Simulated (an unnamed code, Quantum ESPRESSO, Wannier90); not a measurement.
# Ballistic channels from Wannier functions: zigzag Ge chain, bond 2.35 Å, width 0.8 Å, part 2 of 5

Aim: a Wannier model and the conductance steps that follow from it, for this wire: zigzag Ge chain, bond 2.35 Å, width 0.8 Å.

Quantum ESPRESSO 7.5 and Wannier90 3.1.0; plane-wave DFT, PBE, PseudoDojo norm-conserving pseudopotentials; cross-check by the unnamed code with PAW datasets.

So far. Step 2 (SCF with pw.x): The run needed 9 iterations to bring the estimated error under 1e-07 Ry; the largest force on any atom, held or free, is 0.91 eV/Å.

## (4) Neighbour list from wannier90 -pp

Level of this step: maximally localised Wannier functions and ballistic conductance; plane-wave DFT, PBE, PseudoDojo norm-conserving pseudopotentials (Wannier90).

The .win file sets projections and windows: states in the frozen window are kept exactly, the outer window gives room to disentangle.

The input, wan.win:

```
num_wann = 8
num_bands = 28
num_iter = 200
num_print_cycles = 20
conv_tol = 1e-8
conv_window = 5
guiding_centres = true
dis_num_iter = 1500
dis_conv_tol = 1e-8
dis_win_min = -13.5830
dis_win_max = 6.4170
dis_froz_max = -1.0830
search_shells = 120
fermi_energy = -2.5830

transport = true
transport_mode = bulk
one_dim_axis = z
dist_cutoff = 17.58
dist_cutoff_mode = one_dim
tran_win_min = -4.0
tran_win_max = 2.0
tran_energy_step = 0.02

bands_plot = true
bands_num_points = 96
begin kpoint_path
G 0.0 0.0 0.0 Z 0.0 0.0 0.5
end kpoint_path

begin projections
Ge:s;p
end projections

begin unit_cell_cart
ang
  9.0000000000 0.0000000000 0.0000000000
  0.0000000000 8.0000000000 0.0000000000
  0.0000000000 0.0000000000 4.4192759588
end unit_cell_cart

begin atoms_frac
  Ge -0.0444444444 0.0000000000 0.0000000000
  Ge 0.0444444444 0.0000000000 0.5000000000
end atoms_frac

mp_grid = 1 1 8
begin kpoints
  0.0 0.0 0.0000000000
  0.0 0.0 0.1250000000
  0.0 0.0 0.2500000000
  0.0 0.0 0.3750000000
  0.0 0.0 0.5000000000
  0.0 0.0 0.6250000000
  0.0 0.0 0.7500000000
  0.0 0.0 0.8750000000
end kpoints
```

Launch:

```bash
$ OMP_NUM_THREADS=1 wannier90.x -pp wan > wan.pp.log
```

The program printed:

```text
+---------------------------------------------------+
             |                                                   |
             |                   WANNIER90                       |
             |                                                   |
             +---------------------------------------------------+
             |                                                   |
             |        Welcome to the Maximally-Localized         |
             |        Generalized Wannier Functions code         |
             |                             |
             |                                                   |
             |                                                   |
             |  Wannier90 Developer Group:                       |
             |    Giovanni Pizzi    (EPFL)                       |
             |    Valerio Vitale    (Cambridge)                  |
             |    David Vanderbilt  (Rutgers University)         |
             |    Nicola Marzari    (EPFL)                       |
             |    Ivo Souza         (Universidad del Pais Vasco) |
             |    Arash A. Mostofi  (Imperial College London)    |
             |    Jonathan R. Yates (University of Oxford)       |
             |                                                   |
             |  For the full list of Wannier90 3.x authors,      |
             |  please check the code documentation and the      |
             |  README on the GitHub page of the code            |
             |                                                   |
             |                                                   |
             |  Please cite                                      |
             |                                                   |
             |  [ref] "Wannier90 as a community code:            |
             |        new features and applications",            |
             |        G. Pizzi et al., J. Phys. Cond. Matt. 32,  |
             |        165902 (2020).                             |
             |            |
             |                                                   |
             |  in any publications arising from the use of      |
             |  this code. For the method please cite            |
             |                                                   |
             |  [ref] "Maximally Localized Generalised Wannier   |
             |         Functions for Composite Energy Bands"     |
             |         N. Marzari and D. Vanderbilt              |
             |         Phys. Rev. B 56 12847 (1997)              |
             |                                                   |
             |  [ref] "Maximally Localized Wannier Functions     |
             |         for Entangled Energy Bands"               |
             |         I. Souza, N. Marzari and D. Vanderbilt    |
             |         Phys. Rev. B 65 035109 (2001)             |
             |                                                   |
             |                                                   |
             | Copyright (c) 1996-2020                           |
             |        The Wannier90 Developer Group and          |
             |        individual contributors                    |
             |                                                   |
             |      Release: 3.1.0        5th March    2020      |
             |                                                   |
             | This program is free software; you can            |
             | redistribute it and/or modify it under the terms  |
             | of the GNU General Public License as published by |
             | the Free Software Foundation; either version 2 of |
             | the License, or (at your option) any later version|
             |                                                   |
             | This program is distributed in the hope that it   |
             | will be useful, but WITHOUT ANY WARRANTY; without |
             | even the implied warranty of MERCHANTABILITY or   |
             | FITNESS FOR A PARTICULAR PURPOSE. See the GNU     |
             | General Public License for more details.          |
             |                                                   |
             | You should have received a copy of the GNU General|
             | Public License along with this program; if not,   |
             | write to the Free Software Foundation, Inc.,      |
             | 675 Mass Ave, Cambridge, MA 02139, USA.           |
             |                                                   |
             +---------------------------------------------------+
[date or host left out]
             +---------------------------------------------------+

 ******************************************************************************
 * -> Using CODATA 2006 constant values                                       *
 *    (                      *
 * -> Using Bohr value from CODATA                                            *
 ******************************************************************************

 Running in serial (with parallel executable)

                                    ------
                                    SYSTEM
                                    ------

                              Lattice Vectors (Ang)
                    a_1     9.000000   0.000000   0.000000
                    a_2     0.000000   8.000000   0.000000
                    a_3     0.000000   0.000000   4.419276

                   Unit Cell Volume:     318.18787  (Ang^3)

                        Reciprocal-Space Vectors (Ang^-1)
                    b_1     0.698132   0.000000   0.000000
                    b_2     0.000000   0.785398   0.000000
                    b_3     0.000000   0.000000   1.421768

 *----------------------------------------------------------------------------*
 |   Site       Fractional Coordinate          Cartesian Coordinate (Ang)     |
 +----------------------------------------------------------------------------+
 | Ge   1  -0.04444   0.00000   0.00000   |   -0.40000   0.00000   0.00000    |
 | Ge   2   0.04444   0.00000   0.50000   |    0.40000   0.00000   2.20964    |
 *----------------------------------------------------------------------------*
                                ------------
                                K-POINT GRID
                                ------------

             Grid size =  1 x  1 x  8      Total points =    8

 *---------------------------------- MAIN ------------------------------------*
 |  Number of Wannier Functions               :                 8             |
[...]
|  Iterations before starting guiding centres:                 0             |
 |  Iterations between using guiding centres  :                 1             |
 *----------------------------------------------------------------------------*
 *------------------------------- DISENTANGLE --------------------------------*
 |  Using band disentanglement                :                 T             |
 |  Total number of iterations                :              1500             |
 |  Mixing ratio                              :             0.500             |
 |  Convergence tolerence                     :         1.000E-08             |
 |  Convergence window                        :                 3             |
 *----------------------------------------------------------------------------*
 *-------------------------------- PLOTTING ----------------------------------*
 |  Plotting interpolated bandstructure       :                 T             |
 |   Number of K-path sections                :                 1             |
 |   Divisions along first K-path section     :                96             |
 |   Output format                            :           gnuplot             |
 |   Output mode                              :               s-k             |
 *----------------------------------------------------------------------------*
 |   K-space path sections:                                                   |
 |    From: G       0.000  0.000  0.000     To: Z       0.000  0.000  0.500   |
 *----------------------------------------------------------------------------*
 *------------------------------- TRANSPORT ----------------------------------*
 |  Transport mode                            :              bulk             |
 |   Hamiltonian from external files          :                 F             |
 |   System extended in                       :                 z             |
 |   Centre of the unit cell to which WF are translated (fract. coords):      |
 |                                       0.000000,    0.000000,    0.000000   |
 |  Fermi energy (eV)                         :            -2.583             |
 *----------------------------------------------------------------------------*

 *---------------------------------- K-MESH ----------------------------------*
 +----------------------------------------------------------------------------+
 |                    Distance to Nearest-Neighbour Shells                    |
 |                    ------------------------------------                    |
 |          Shell             Distance (Ang^-1)          Multiplicity         |
 |          -----             -----------------          ------------         |
 |             1                   0.177721                      2            |
 |             2                   0.355442                      2            |
 |             3                   0.533163                      2            |
 |             4                   0.698132                      2            |
 |             5                   0.710884                      2            |
 |             6                   0.720398                      4            |
 |             7                   0.783407                      4            |
 |             8                   0.785398                      2            |
 |             9                   0.805255                      4            |
 |            10                   0.862084                      4            |
 |            11                   0.878436                      4            |
 |            12                   0.888605                      2            |
 |            13                   0.949270                      4            |
 |            14                   0.996365                      4            |
 |            15                   1.050827                      4            |
 |            16                   1.059342                      4            |
[...]
|           113                   2.362887                      4            |
 |           114                   2.371893                      4            |
 |           115                   2.377487                      8            |
 |           116                   2.382854                      4            |
 |           117                   2.392672                      8            |
 |           118                   2.402354                      4            |
 |           119                   2.406857                      8            |
 |           120                   2.413548                      4            |
 +----------------------------------------------------------------------------+
 | The b-vectors are chosen automatically                                     |
 | SVD found small singular value, Rejecting this shell and trying the next   |
 | SVD found small singular value, Rejecting this shell and trying the next   |
 | The following shells are used:   1,  4,  8                                 |
 +----------------------------------------------------------------------------+
 |                        Shell   # Nearest-Neighbours                        |
 |                        -----   --------------------                        |
 |                          1               2                                 |
 |                          4               2                                 |
 |                          8               2                                 |
 +----------------------------------------------------------------------------+
 | Completeness relation is fully satisfied [Eq. (B1), PRB 56, 12847 (1997)]  |
 +----------------------------------------------------------------------------+
 |                  b_k Vectors (Ang^-1) and Weights (Ang^2)                  |
 |                  ----------------------------------------                  |
 |            No.         b_k(x)      b_k(y)      b_k(z)        w_b           |
 |            ---        --------------------------------     --------        |
 |             1         0.000000    0.000000    0.177721    15.830422        |
 |             2         0.000000    0.000000   -0.177721    15.830422        |
 |             3         0.698132    0.000000    0.000000     1.025877        |
 |             4        -0.698132    0.000000    0.000000     1.025877        |
 |             5         0.000000    0.785398    0.000000     0.810569        |
 |             6         0.000000   -0.785398    0.000000     0.810569        |
 +----------------------------------------------------------------------------+
 |                           b_k Directions (Ang^-1)                          |
 |                           -----------------------                          |
 |            No.           x           y           z                         |
 |            ---        --------------------------------                     |
 |             1         0.000000    0.000000    0.177721                     |
 |             2         0.698132    0.000000    0.000000                     |
 |             3         0.000000    0.785398    0.000000                     |
 +----------------------------------------------------------------------------+

 *============================================================================*

 Starting a new Wannier90 calculation ...

 Exiting... wan.nnkp written.
```

## (5) Overlaps and projections

pw2wannier90.x computes the overlaps between neighbouring k-points and the projections.

The input, wan.p2w.in:

```
&inputpp
  prefix = 'nscf'
  outdir = './out'
  seedname = 'wan'
  write_mmn = .true.
  write_amn = .true.
  write_unk = .false.
/
```

Launch:

```bash
$ OMP_NUM_THREADS=1 mpirun -n 2 pw2wannier90.x -in wan.p2w.in > wan.p2w.out
```

The program printed:

```text
[banner, memory and clock lines left out]
Program PW2WANNIER v.7.5 starts

          URL

     Reading nscf_save data

     ./out/nscf.save/

     IMPORTANT: XC functional enforced from input :
     Exchange-correlation= PBE
                           (   1   4   3   4   0   0   0)
     Any further DFT definition will be discarded
     Please, verify this is what you really want

     Reading collected, re-writing distributed wavefunctions

      Spin CASE ( default = unpolarized )

  Wannier mode is: standalone

  -----------------
  *** Reading nnkp
  -----------------

  Checking info from wannier.nnkp file

  - Real lattice is ok
  - Reciprocal lattice is ok
  - K-points are ok
  - Number of wannier functions is ok (  8)
  - All guiding functions are given

  Projections:
   -0.044440    0.000000    0.000000  0  1  1    1.000000
   -0.044440    0.000000    0.000000  1  1  1    1.000000
   -0.044440    0.000000    0.000000  1  2  1    1.000000
   -0.044440    0.000000    0.000000  1  3  1    1.000000
    0.044440    0.000000    0.245515  0  1  1    1.000000
    0.044440    0.000000    0.245515  1  1  1    1.000000
    0.044440    0.000000    0.245515  1  2  1    1.000000
    0.044440    0.000000    0.245515  1  3  1    1.000000

  Reading data about k-point neighbours

  All neighbours are found

  Opening pp-files

  *** Compute  A projections

  Number of local k points =        8
       1       2       3       4       5       6       7       8
  AMN calculated

  ---------------
  *** Compute  M
  ---------------

  Number of local k points =        8
       1       2       3       4       5       6       7       8
  MMN calculated

  *** Orbital terms are not computed

  *** SHC terms are not computed

  ----------------
  *** Write bands
  ----------------

  *** Plot info is not printed

  *** Parity info is not printed

  ------------
  *** Stop pp
  ------------

     Internal routines:
```

(Continued in part 3 of 5.)

[Logs are printed without paths, hosts, clocks, repeated set-up lines and the standing remarks that a program may print on its own settings, such as how far it seeks lower states.]

[Hosts, paths, dates, database ids (printed as entryN), source tags and the programs' standing remarks are cut or masked in the printed files.]

[Maps of the electrostatic potential energy from the unnamed code leave out the sawtooth potential of an applied field or a dipole correction, so their vacuum need not be flat; planar profiles and work functions include it.]
